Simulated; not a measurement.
# NaH (model cell, started as NiAs type): phonons and vibrational spectra

Task: relax NaH (model cell, started as NiAs type), then find its harmonic phonons.

Method: DFT PBE, scalar-relativistic, plane waves, PAW; PAW set soft_1.

The structure was built from a prototype and need not be the compound's stable phase.

## 1. Set-up

It takes space group P6_3/mmc (No. 194, hexagonal). Conventional cell: a = 3.320 Å, b = 3.320 Å, c = 5.312 Å, α = 90.00°, β = 90.00°, γ = 120.00°. Nearest to Na lie 6 H at 2.33 Å. Nearest to H lie 6 Na at 2.33 Å. Farther neighbours are not listed.

Coordinates:

```cif
data_structure
_symmetry_space_group_name_H-M 'P 1'
_symmetry_Int_Tables_number 1
_cell_length_a 3.3197
_cell_length_b 3.3197
_cell_length_c 5.3116
_cell_angle_alpha 90.000
_cell_angle_beta 90.000
_cell_angle_gamma 120.000
_cell_volume 50.69
loop_
_atom_site_label
_atom_site_type_symbol
_atom_site_fract_x
_atom_site_fract_y
_atom_site_fract_z
_atom_site_occupancy
Na1 Na 0.00000 0.00000 0.00000 1
Na2 Na 0.00000 0.00000 0.50000 1
H3 H 0.33333 0.66667 0.25000 1
H4 H 0.66667 0.33333 0.75000 1
```

## 2. Bringing the structure to rest

The cell and atoms are relaxed, since residual forces and stress would shift the frequencies.

The input, input.yaml:

```yaml
crystal:
  lattice:
    - [3.31972, 0.0, 0.0]
    - [-1.65986, 2.87497, 0.0]
    - [0.0, 0.0, 5.31156]
  atoms:
    - { symbol: Na, position: [0.0, 0.0, 0.0] }
    - { symbol: Na, position: [0.0, 0.0, 0.5] }
    - { symbol: H, position: [0.333333, 0.666667, 0.25] }
    - { symbol: H, position: [0.666667, 0.333333, 0.75] }
kpoints:
  mp_grid: { grid: [9, 9, 4] }
hamiltonian:
  xc: pbe
  pseudopotentials: { kind: paw, paw: { folder: soft_1 } }
scf:
  occupations: { method: gaussian, width: 0.02 }
output:
  forces: true
  stress: true
  eigenvalues: true
relax:
  adjacent_minimum: "off"
  f_tol: 0.005
  max_steps: 80
  cell: { stress_tol: 0.05 }
```

On the command line:

```console
dft run input.yaml --threads 4 --pin off --max-ram 10240MiB --backend cpu --events-out ev --progress --plain --runs-dir out
```

Numbers of over 12 decimals in the logs are rounded to 6 here.

What it wrote:

```text
Warning: the atoms were moved onto the symmetric positions of the space group found under crystal.symmetry.tolerance 1.0e-5 (fractional; no operation is sought that the atoms, as they stand in a round, miss by more than twice it, and no atom is moved by as much as it), and the run uses the moved positions. Before a round's move an operation carried an atom to 3.32e-6 Å from where it should land, the largest such dist [...]
Engine: dft, aarch64-unknown-linux-gnu
Pseudopotentials: kind: paw
Pseudopotential: Na, paw, valence charge 9, recommended cutoff 420 eV (normal), soft_1/Na.paw
Pseudopotential: H, paw, valence charge 1, recommended cutoff 420 eV (normal), soft_1/H.paw
Functional definition: PBE
  parameter kappa = 0.804
  parameter beta = 0.066725
  exchange = pbe_x(kappa = kappa, mu = beta*pi^2/3)
  correlation = pbe_c(beta = beta)
Crystal: 4 atoms, lattice volume = 50.694 Å³
Basis set: ecut = 420 eV, 989 PW (Γ), exchange–correlation on 48×48×72 points (8 copies of the dense FFT grid, shifted against one another)
Bands: 14, of which v1, the nominal top of the filled ones, is band 10 counted from 1 (9 counted from 0)
Symmetry: 24 space group operations
Space group: P63/mmc (ITA 194), of the structure as read, at distance tolerance 3.7e-5 Å
k-points: 36 of 324
Non-local potential: Na, projectors of the file, l = 0: 3, l = 1: 2, l = 2: 1
Non-local potential: H, projectors of the file, l = 0: 2, l = 1: 1
PAW form: soft (Blöchl's): semilocal exchange-correlation on the pseudo side does not see the compensation charge
PAW one-centre angular grid: Na, 110 points (default); XC on 64 Gauss nodes
PAW one-centre angular grid: H, 110 points (default); XC on 64 Gauss nodes
Initial density: superposition of atomic densities (chi_scale 0.1, normalization cell, long waves kept (reshape's long-wave potential 0.00 eV rms))
Initial wavefunctions: pseudopotential atomic-orbital guess
Functional: x = pbe(κ = 0.804, μ = 0.219515), c = pbe(β = 0.066725)
SCF iter   1: F=—  HF=-3005.662189 eV  |F-HF|=—  |Δ(HF+E_count)|=         —  Δρ=5.80e-2  dr2=1.87e0  ethr=3.10e-3  ⟨swp⟩=6.0  Hψ=2547  notcnv=0
preconditioner: auto → none  [insulator: Δε(μ)=5.199 eV  Ē_g=23.879 eV  σ=0.020 eV  W_gap=1.00  n_scr=8 (ndim 8)  ℏωp=20.9 eV  f_vac=0.000  D(μ)=0.00/eV (n_scr^D=0)  ε∞_Penn≈1.8]
SCF iter   2: F=—  HF=-3005.060327 eV  |F-HF|=—  |Δ(HF+E_count)|=   6.02e-1  Δρ=1.40e-2  dr2=1.29e-1  ethr=3.10e-3  ⟨swp⟩=2.1  Hψ=1014  notcnv=0
SCF iter   3: F=—  HF=-3005.036119 eV  |F-HF|=—  |Δ(HF+E_count)|=   2.42e-2  Δρ=2.76e-3  dr2=1.84e-3  ethr=6.46e-4  ⟨swp⟩=2.0  Hψ=720  notcnv=0
SCF iter   4: F=—  HF=-3005.038621 eV  |F-HF|=—  |Δ(HF+E_count)|=   2.50e-3  Δρ=7.15e-4  dr2=1.17e-4  ethr=9.18e-6  ⟨swp⟩=2.0  Hψ=720  notcnv=0
SCF iter   5: F=—  HF=-3005.038818 eV  |F-HF|=—  |Δ(HF+E_count)|=   1.97e-4  Δρ=3.18e-5  dr2=4.51e-7  ethr=5.87e-7  ⟨swp⟩=3.0  Hψ=822  notcnv=0
SCF iter   6: F=—  HF=-3005.038832 eV  |F-HF|=—  |Δ(HF+E_count)|=   1.38e-5  Δρ=4.94e-6  dr2=4.07e-9  ethr=5.00e-10  ⟨swp⟩=6.9  Hψ=2531  notcnv=0
SCF iter   7: F=-3005.038832 eV  HF=-3005.038832 eV  |F-HF|=1.46e-10  |Δ(HF+E_count)|=   2.01e-9  Δρ=4.86e-7  dr2=6.87e-11  ethr=2.03e-11  ⟨swp⟩=2.0  Hψ=1512  notcnv=0
SCF 1 converged in 7 iterations: F = -3005.038832 eV  dr2 = 6.87e-11
  greatest PAW one-centre occupation: 0.999 electrons in one spin orbital (limit 2), on the Na atom at site 1 (counted from 0), in its partial waves of l = 0
relax step   1: F+E_penalty+E_count = -3005.03883156 eV  Δ(F+E_penalty+E_count) = +0.000e0 eV  max|allowed force component| = 1.852e-19 eV/Å  Δτ_max = 0.0000 Å  P = +3.535 GPa  Ω = 50.694 Å³  (7 SCF iters, dr2 threshold 1.00e-7 eV, accepted)
Crystal: 4 atoms, lattice volume = 53.688 Å³
Basis set: ecut = 420 eV, 1075 PW (Γ), exchange–correlation on 48×48×72 points (8 copies of the dense FFT grid, shifted against one another)
Initial density: handed on by an earlier stage of this run
Initial wavefunctions: those handed on with the density
iter 1 solved again at ethr=4.85e-5 eV; its pass at ethr=3.10e-3 eV (dr2=9.70e-3 eV) is discarded
SCF iter   1: F=—  HF=-3005.145908 eV  |F-HF|=—  |Δ(HF+E_count)|=         —  Δρ=4.02e-3  dr2=9.77e-3  ethr=4.85e-5  ⟨swp⟩=1.4  Hψ=3465  notcnv=0
preconditioner: auto → none  [insulator: Δε(μ)=3.783 eV  Ē_g=8.561 eV  σ=0.020 eV  W_gap=1.00  n_scr=10 (ndim 8)  ℏωp=10.1 eV  f_vac=0.000  D(μ)=0.00/eV (n_scr^D=0)  ε∞_Penn≈2.4]
SCF iter   2: F=—  HF=-3005.143031 eV  |F-HF|=—  |Δ(HF+E_count)|=   2.88e-3  Δρ=1.03e-3  dr2=7.22e-4  ethr=4.85e-5  ⟨swp⟩=2.0  Hψ=715  notcnv=0
SCF iter   3: F=—  HF=-3005.142979 eV  |F-HF|=—  |Δ(HF+E_count)|=   5.21e-5  Δρ=2.15e-4  dr2=2.02e-5  ethr=3.61e-6  ⟨swp⟩=2.0  Hψ=647  notcnv=0
SCF iter   4: F=—  HF=-3005.143089 eV  |F-HF|=—  |Δ(HF+E_count)|=   1.09e-4  Δρ=5.69e-5  dr2=1.15e-6  ethr=1.01e-7  ⟨swp⟩=2.0  Hψ=576  notcnv=0
SCF iter   5: F=-3005.143090 eV  HF=-3005.143090 eV  |F-HF|=5.36e-9  |Δ(HF+E_count)|=   1.40e-6  Δρ=4.09e-6  dr2=4.61e-9  ethr=2.00e-9  ⟨swp⟩=6.1  Hψ=2514  notcnv=0
SCF 2 converged in 5 iterations: F = -3005.143090 eV  dr2 = 4.61e-9
relax step   2: F+E_penalty+E_count = -3005.14309016 eV  Δ(F+E_penalty+E_count) = -1.043e-1 eV  max|allowed force component| = 2.711e-20 eV/Å  Δτ_max = 0.0000 Å  P = +1.616 GPa  Ω = 53.688 Å³  energy of the carried Pulay correction = -1.091e-3 eV  (5 SCF iters, dr2 threshold 4.00e-7 eV, accepted)
Crystal: 4 atoms, lattice volume = 56.014 Å³
Basis set: ecut = 420 eV, 1135 PW (Γ), exchange–correlation on 48×48×72 points (8 copies of the dense FFT grid, shifted against one another)
iter 1 solved again at ethr=2.71e-5 eV; its pass at ethr=3.10e-3 eV (dr2=5.42e-3 eV) is discarded
SCF iter   1: F=—  HF=-3005.182894 eV  |F-HF|=—  |Δ(HF+E_count)|=         —  Δρ=2.95e-3  dr2=5.44e-3  ethr=2.71e-5  ⟨swp⟩=2.4  Hψ=3828  notcnv=0
preconditioner: auto → none  [insulator: Δε(μ)=3.370 eV  Ē_g=8.352 eV  σ=0.020 eV  W_gap=1.00  n_scr=10 (ndim 8)  ℏωp=9.9 eV  f_vac=0.000  D(μ)=0.00/eV (n_scr^D=0)  ε∞_Penn≈2.4]
SCF iter   2: F=—  HF=-3005.181555 eV  |F-HF|=—  |Δ(HF+E_count)|=   1.34e-3  Δρ=8.23e-4  dr2=4.57e-4  ethr=2.71e-5  ⟨swp⟩=2.0  Hψ=716  notcnv=0
SCF iter   3: F=—  HF=-3005.181590 eV  |F-HF|=—  |Δ(HF+E_count)|=   3.48e-5  Δρ=2.20e-4  dr2=2.28e-5  ethr=2.28e-6  ⟨swp⟩=2.0  Hψ=588  notcnv=0
SCF iter   4: F=—  HF=-3005.181723 eV  |F-HF|=—  |Δ(HF+E_count)|=   1.33e-4  Δρ=8.36e-5  dr2=2.54e-6  ethr=1.14e-7  ⟨swp⟩=2.0  Hψ=851  notcnv=0
SCF iter   5: F=-3005.181724 eV  HF=-3005.181724 eV  |F-HF|=2.90e-8  |Δ(HF+E_count)|=   1.50e-6  Δρ=1.16e-5  dr2=3.41e-8  ethr=2.00e-9  ⟨swp⟩=6.7  Hψ=2524  notcnv=0
SCF 3 converged in 5 iterations: F = -3005.181724 eV  dr2 = 3.41e-8
relax step   3: F+E_penalty+E_count = -3005.18172441 eV  Δ(F+E_penalty+E_count) = -3.863e-2 eV  max|allowed force component| = 1.491e-19 eV/Å  Δτ_max = 0.0000 Å  P = +0.382 GPa  Ω = 56.014 Å³  energy of the carried Pulay correction = -1.891e-3 eV  (5 SCF iters, dr2 threshold 4.00e-7 eV, accepted)
[...]
relax step   4: F+E_penalty+E_count = -3005.18253440 eV  Δ(F+E_penalty+E_count) = -8.100e-4 eV  max|allowed force component| = 6.550e-20 eV/Å  Δτ_max = 0.0000 Å  P = -0.016 GPa  Ω = 56.951 Å³  energy of the carried Pulay correction = -2.208e-3 eV  (4 SCF iters, dr2 threshold 4.00e-7 eV, accepted)
[...]
relax step   5: F+E_penalty+E_count = -3005.18257080 eV  Δ(F+E_penalty+E_count) = -3.640e-5 eV  max|allowed force component| = 1.355e-20 eV/Å  Δτ_max = 0.0000 Å  P = +0.001 GPa  Ω = 56.901 Å³  energy of the carried Pulay correction = -2.190e-3 eV  (4 SCF iters, dr2 threshold 6.93e-9 eV, accepted)
[...]
relax step   6: F+E_penalty+E_count = -3005.18623913 eV  Δ(F+E_penalty+E_count) = -3.668e-3 eV  max|allowed force component| = 1.104e-29 eV/Å  Δτ_max = 0.0000 Å  P = +0.052 GPa  Ω = 56.901 Å³  stress off target by 1.01e-1 GPa  SCF on the basis re-selected at this cell (its energy is not comparable with the rows above)  (6 SCF iters)
[...]
relax step   7: F+E_penalty+E_count = -3005.18622838 eV  Δ(F+E_penalty+E_count) = +1.075e-5 eV  max|allowed force component| = 1.016e-19 eV/Å  Δτ_max = 0.0000 Å  P = +0.003 GPa  Ω = 57.020 Å³  energy of the carried Pulay correction = -3.873e-5 eV  (3 SCF iters, dr2 threshold 2.55e-8 eV, accepted)
iter 1 solved again at ethr=1.22e-7 eV; its pass at ethr=3.10e-3 eV (dr2=2.43e-5 eV) is discarded
SCF iter   1: F=—  HF=-3005.186258 eV  |F-HF|=—  |Δ(HF+E_count)|=         —  Δρ=7.74e-6  dr2=1.74e-8  ethr=1.22e-7  ⟨swp⟩=3.9  Hψ=4173  notcnv=0
preconditioner: auto → none  [insulator: Δε(μ)=3.369 eV  Ē_g=8.294 eV  σ=0.020 eV  W_gap=1.00  n_scr=10 (ndim 8)  ℏωp=9.8 eV  f_vac=0.000  D(μ)=0.00/eV (n_scr^D=0)  ε∞_Penn≈2.4]
SCF iter   2: F=—  HF=-3005.186256 eV  |F-HF|=—  |Δ(HF+E_count)|=   2.43e-6  Δρ=3.54e-6  dr2=4.38e-9  ethr=8.71e-11  ⟨swp⟩=2.4  Hψ=896  notcnv=0
SCF iter   3: F=—  HF=-3005.186256 eV  |F-HF|=—  |Δ(HF+E_count)|=   7.89e-9  Δρ=1.05e-6  dr2=2.85e-10  ethr=2.19e-11  ⟨swp⟩=2.0  Hψ=576  notcnv=0
SCF iter   4: F=-3005.186256 eV  HF=-3005.186256 eV  |F-HF|=5.46e-12  |Δ(HF+E_count)|=  1.25e-10  Δρ=2.20e-7  dr2=1.50e-11  ethr=1.00e-12  ⟨swp⟩=4.9  Hψ=1784  notcnv=0
SCF 8 converged in 4 iterations: F = -3005.186256 eV  dr2 = 1.50e-11
relax step   8: F+E_penalty+E_count = -3005.18625596 eV  Δ(F+E_penalty+E_count) = -2.757e-5 eV  max|allowed force component| = 1.559e-19 eV/Å  Δτ_max = 0.0000 Å  P = +0.003 GPa  Ω = 57.020 Å³  stress off target by 4.79e-3 GPa  SCF on the basis re-selected at this cell (its energy is not comparable with the rows above)  (4 SCF iters)
basis re-selected at this cell: Δ(F+E_penalty+E_count) = -2.757e-5 eV, ΔP = +0.000 GPa vs the last step (what re-selecting the basis moved, of the pressure what is left beyond the Pulay correction that the steps carried, after the strain that the cell walked since its last selection, with what the two solves' SCF thresholds leave and, on support functions, any second-order correction that the steps lacked; it is no m [...]
SCF converged after 4 iterations
Free energy (F): -3005.186256 eV
Harris-Foulkes:  -3005.186256 eV  (|F-HF|=5.46e-12)
Internal energy: -3005.186256 eV  (E = F + TS)
E sigma→0 (E₀):  -3005.186256 eV
Fermi energy:    2.368083 eV
--- Per-component energies (eV) ---
  E_band       = -459.658458
  E_kinetic    = 252.871628
  E_local      = -2991.992737  (includes V_loc(G=0)·N_el)
  E_nonlocal   = 557.783991
  E_hartree    = 1019.346909
  E_xc         = -92.119936
  E_vxc        = -118.507944  (∫ρ·V_xc dr)
  E_paw        = -587.600510  (= ΣΔE_a)
  E_vpaw       = -198.505498  (= ΣTr[D̂ρ^β])
  E_aug_tail   = -0.001676  (compensation charges beyond the density's cutoff)
  E_ewald      = -1163.473924
  E_smearing   = -0.000000  (= −TS)
  E_closure    = -0.000000  (closes the sum)
  Σ components = -3005.186256   (vs F -3005.186256, Δ=0.00e0)
--- Forces (eV/Å), atoms counted from 1 ---
  atom   1  Na     0.00000000    -0.00000000     0.00000000
  atom   2  Na    -0.00000000     0.00000000     0.00000000
  atom   3  H      0.00000000     0.00000000     0.00000000
  atom   4  H     -0.00000000    -0.00000000    -0.00000000
  max |Σ_I F_I| component: 3.61e-20 eV/Å
--- Stress (GPa, compression-positive) ---
        0.001550      -0.000000       0.000000
        0.000000       0.001550       0.000000
        0.000000       0.000000       0.004795
  P = ⅓ Tr σ = 0.0026 GPa (0.026 kbar)
--- Band table (eV; the first three rows and the last of 36) ---
  k-point 0: bands = [... 6 lower, -21.5604, -21.5420, -2.8702, -0.4517, 4.0526, 10.9147, 11.9854, 14.4192]
  k-point 1: bands = [... 6 lower, -21.5630, -21.5630, -2.6321, -1.0198, 5.0454, 9.6497, 12.1383, 13.2247]
  k-point 2: bands = [... 6 lower, -21.5693, -21.5693, -1.9570, -1.9570, 7.2121, 7.2121, 12.5553, 12.5553]
  k-point 35: bands = [... 6 lower, -21.6170, -21.6170, 0.5826, 0.5826, 5.8750, 5.8750, 7.2335, 7.2335]
--- Relaxed structure (6 steps of the walk, 6 accepted, 2 SCFs on fresh bases) ---
  F+E_penalty+E_count = -3005.18625596 eV   max|allowed force component| = 1.559e-19 eV/Å   (the final SCF, on the basis selected at the relaxed cell)
  cell:  # Å, volume = 57.0205 Å³
    - [3.344536, 0, 0.0]
    - [-1.672268, 2.896453, 0.0]
    - [0.0, 0.0, 5.886108]
  atoms:
    - { symbol: Na, position: [0, 0, 0] }
    - { symbol: Na, position: [0, 0, 0.5] }
    - { symbol: H, position: [0.333333, 0.666667, 0.25] }
    - { symbol: H, position: [0.666667, 0.333333, 0.75] }
```

It took 3.8 s on 4 threads of Arm Neoverse V1, shared host; peak memory 0.32 GiB.

Step by step:

```
step  energy less that of the first step (eV)  largest force component (eV/Å)  pressure (GPa)  volume (Å³)
   1                                   0.0000                          0.0000            3.54        50.69
   2                                  -0.1043                          0.0000            1.62        53.69
   3                                  -0.1429                          0.0000            0.38        56.01
   4                                  -0.1437                          0.0000           -0.02        56.95
   5                                  -0.1437                          0.0000            0.00        56.90
  6*                                  -0.1474                          0.0000            0.05        56.90
   7                                  -0.1474                          0.0000            0.00        57.02
  8*                                  -0.1474                          0.0000            0.00        57.02
```

Relaxation steps marked * repeat the geometry before them on a plane-wave basis chosen anew for their cell, so energy and pressure can jump there.

The run keeps the 24 symmetry operations that it works with, so distortions that break them were not tested.

```
conventional cell, symmetrised  before  after   change
                         a (Å)   3.320  3.345   +0.7 %
                         b (Å)   3.320  3.345   +0.7 %
                         c (Å)   5.312  5.886  +10.8 %
              volume (Å³/atom)   12.67  14.26  +12.5 %
```

A gap read on the k-mesh alone can miss the band edges.

Numbers from this step:

- pressure: 0.002631 GPa
- gap on the k-mesh: 3.369 eV
- volume per atom: 14.26 Å³
- direct gap on mesh: 4.504 eV

In this step the volume went from 12.67 to 14.26 Å³/atom.

## 3. Relaxation

The relaxation is repeated from its end on the same settings, as a check that it has come to rest.

input.yaml, the sections that differ from step 2:

```yaml
crystal:
  lattice:
    - [3.3445362967, 0.0, 0.0]
    - [-1.6722681483, 2.8964533968, 0.0]
    - [0.0, 0.0, 5.886107878]
  atoms:
    - { symbol: Na, position: [0.0, 0.0, 0.0] }
    - { symbol: Na, position: [0.0, 0.0, 0.5] }
    - { symbol: H, position: [0.3333333333, 0.6666666667, 0.25] }
    - { symbol: H, position: [0.6666666667, 0.3333333333, 0.75] }
# kpoints, hamiltonian, scf, output, relax: as in step 2
```

What it wrote:

```text
[...]
Crystal: 4 atoms, lattice volume = 57.020 Å³
Basis set: ecut = 420 eV, 1135 PW (Γ), exchange–correlation on 48×48×80 points (8 copies of the dense FFT grid, shifted against one another)
Bands: 14, of which v1, the nominal top of the filled ones, is band 10 counted from 1 (9 counted from 0)
Symmetry: 24 space group operations
[...]
k-points: 36 of 324
[...]
--- Relaxed structure (1 steps of the walk, 1 accepted, 1 SCFs on fresh bases) ---
[...]
cell:  # Å, volume = 57.0205 Å³
    - [3.344536, -2.88674129962974e-11, 0.0]
    - [-1.672268, 2.896453, 0.0]
    - [0.0, 0.0, 5.886107878]
  atoms:
    - { symbol: Na, position: [0.0, 0.0, 0.0] }
    - { symbol: Na, position: [0.0, 0.0, 0.5] }
    - { symbol: H, position: [0.333333, 0.666667, 0.25] }
    - { symbol: H, position: [0.666667, 0.333333, 0.75] }
[key lines of the parts left out:]
SCF converged after 4 iterations
Free energy (F): -3005.186256 eV
Fermi energy:    2.368082 eV
P = ⅓ Tr σ = 0.0026 GPa (0.026 kbar)
```

Run time: 1.1 s. Hardware: 4 threads; peak memory 0.31 GiB.

Little changed from the start: no atom moved by 0.005 Å and no cell edge by 0.1 %.

In this step the volume went from 14.26 to 14.26 Å³/atom.

(Continued in part 2 of 3.)

[Logs are printed without paths, hosts, clocks, repeated set-up lines and the standing remarks that a program may print on its own settings, such as how far it seeks lower states.]

[Hosts, paths, dates, database ids (printed as entryN), source tags and the programs' standing remarks are cut or masked in the printed files.]
